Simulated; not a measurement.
Computed results, one entry a study.

**Relaxing generalised stacking fault on (111) (shuffle set) of a GaAs-GaSb solid solution (48 atoms)**

The cell holds 48 atoms: 24 Ga, 10 Sb and 14 As. Cell: a = 8.267 Å, b = 7.159 Å, c = 20.600 Å, α = 90.0°, β = 79.4°, γ = 90.0°. It derives from GaAs and GaSb. zinc-blende GaAs (a = 5.8453 A), cell with z along [111], 2 x 1 x 2 periods; the third cell vector is tilted by 0.917 of 1/2[1-10] and lengthened by 0 A, so the cell holds one fault (shuffle set); displaced by a Gaussian of 0.01 A; 10 of 24 As sites given to Sb at random (lattice constant by Vegard's rule between GaAs and GaSb); then relaxed. The structure's axis is c.

| Property | Result |
| --- | --- |
| method | Kohn-Sham DFT, PBE, PAW (set soft_2), plane waves |
| program | unnamed code |
| settings of one run | cutoff 420 eV, 2×2×1 k-mesh, Fermi-Dirac occupations, smearing width 0.025 eV, threads 4, repeats 1×1×1 |
| cost | 3 runs, 5.9 min in all on 4 threads of Arm Neoverse V2, shared host (the runs of this entry) |
| notes | The program’s warnings: slots ram shed. The host structure and its lattice constant were typed by rule, without a check against the phase diagram. No spin–orbit coupling is included, so levels derived from the heavy atoms are approximate. |
| energy change in the relaxation | -43.24 meV/atom |
| r.m.s. displacement | 0.151 Å |
| largest displacement | 0.294 Å |
| free energy per atom | -4659.0353 eV/atom |
| density | 5.46 g/cm³ |
| pressure | 3.139 GPa |
| r.m.s. force component | 0.00215 eV/Å |
| wall time of the 3 DFT runs | 5.9 min |

Relaxation lowers the energy by 43.2 meV/atom and moves atoms by 0.15 Å r.m.s.; the r.m.s. force component goes from 0.49 to 0.0022 eV/Å. By the final cutoffs no bond was broken or made. Layers on the two sides of the fault moved in opposite directions along the plane, so much of the imposed slip has spread into a shear of the crystal. From the first step to the last the energy fell by 2.075 eV, and the largest move was 0.29 Å (Ga23).

[Hosts, paths, dates, database ids (printed as entryN), source tags and the programs' standing remarks are cut or masked in the printed files.]
